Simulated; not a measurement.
# 1T-GeClI under 1T-ZrS2, AB: gap against displacement field D/eps0, fitted and tested on a withheld row

System: 1T-GeClI under 1T-ZrS2, AB, 1 I, 1 Ge, 1 Cl, 2 S and 1 Zr in the cell. Cell as run: a = 3.734, b = 3.734, c = 47.517 Å, angles 90.0, 90.0, 120.0°, 6 atoms. From the study “The stack of 1T-GeClI under 1T-ZrS2, shifted by a third of the diagonal between two gates”.

Method: plane-wave DFT, PBEsol-D3(BJ), built-in PAW; response to a displacement field between two gates. Spin-orbit coupling is left out, which matters for the bands of elements this heavy.

The smaller of the gaps on the path and on the k-mesh, counted as 0 under 0.03 eV.

Results; the value marked ? is withheld:

```csv
displacement field D/eps0 (V/nm),gap (eV)
0,1.0503
0.54285,?
1.0857,1.1544
2.1714,1.2500
4.3428,1.3759
```

Fit the rows given and predict the gap at displacement field D/eps0 = 0.54285 V/nm.

**Law.** A field shifts band edges to first order where they sit on different layers and to second order through mixing, so the gap is fitted as a parabola in the field. In symbols, E_g = c0 + c1 D + c2 D², with gap in eV.

**Fit.** Least squares on 4 rows gives c0 = 1.04921, c1 = 0.107629 and c2 = -0.0074424.

| displacement field D/eps0 (V/nm) | computed | fit | computed − fit |
| --- | --- | --- | --- |
| 0 | 1.0503 | 1.04921 | 0.00109 |
| 1.0857 | 1.1544 | 1.15729 | -0.00289 |
| 2.1714 | 1.2500 | 1.24782 | 0.00218 |
| 4.3428 | 1.3759 | 1.37626 | -0.00036 |

The linear term is 0.108 eV per V/nm and the quadratic one -0.00744 eV per (V/nm)².

**Prediction.** At displacement field D/eps0 = 0.54285 V/nm the law predicts 1.10544 eV. The computed value is 1.1031 eV, 0.00234 below the prediction (0.2 % of it). The row lies between fitted rows, so this is an interpolation.

Measured cost of this study's runs, whether or not they are used above (PBEsol-D3(BJ), ZrGeS2ICl, 6 atoms, k-mesh 24×24×1, cutoff 420 eV), all on 4 threads of AMD EPYC 7R43 (Zen 3), shared host:

| run | runs | wall time |
| --- | --- | --- |
| SCF, bands and DOS | 3 | 96 s to 2 min each |
| SCF and bands | 2 | 1.8 to 1.9 min each |

[Logs are printed without paths, hosts, clocks, repeated set-up lines and the standing remarks that a program may print on its own settings, such as how far it seeks lower states.]

[Hosts, paths, dates, database ids (printed as entryN), source tags and the programs' standing remarks are cut or masked in the printed files.]

[Maps of the electrostatic potential energy from the program leave out the sawtooth potential of an applied field or a dipole correction, so their vacuum need not be flat; planar profiles and work functions include it.]
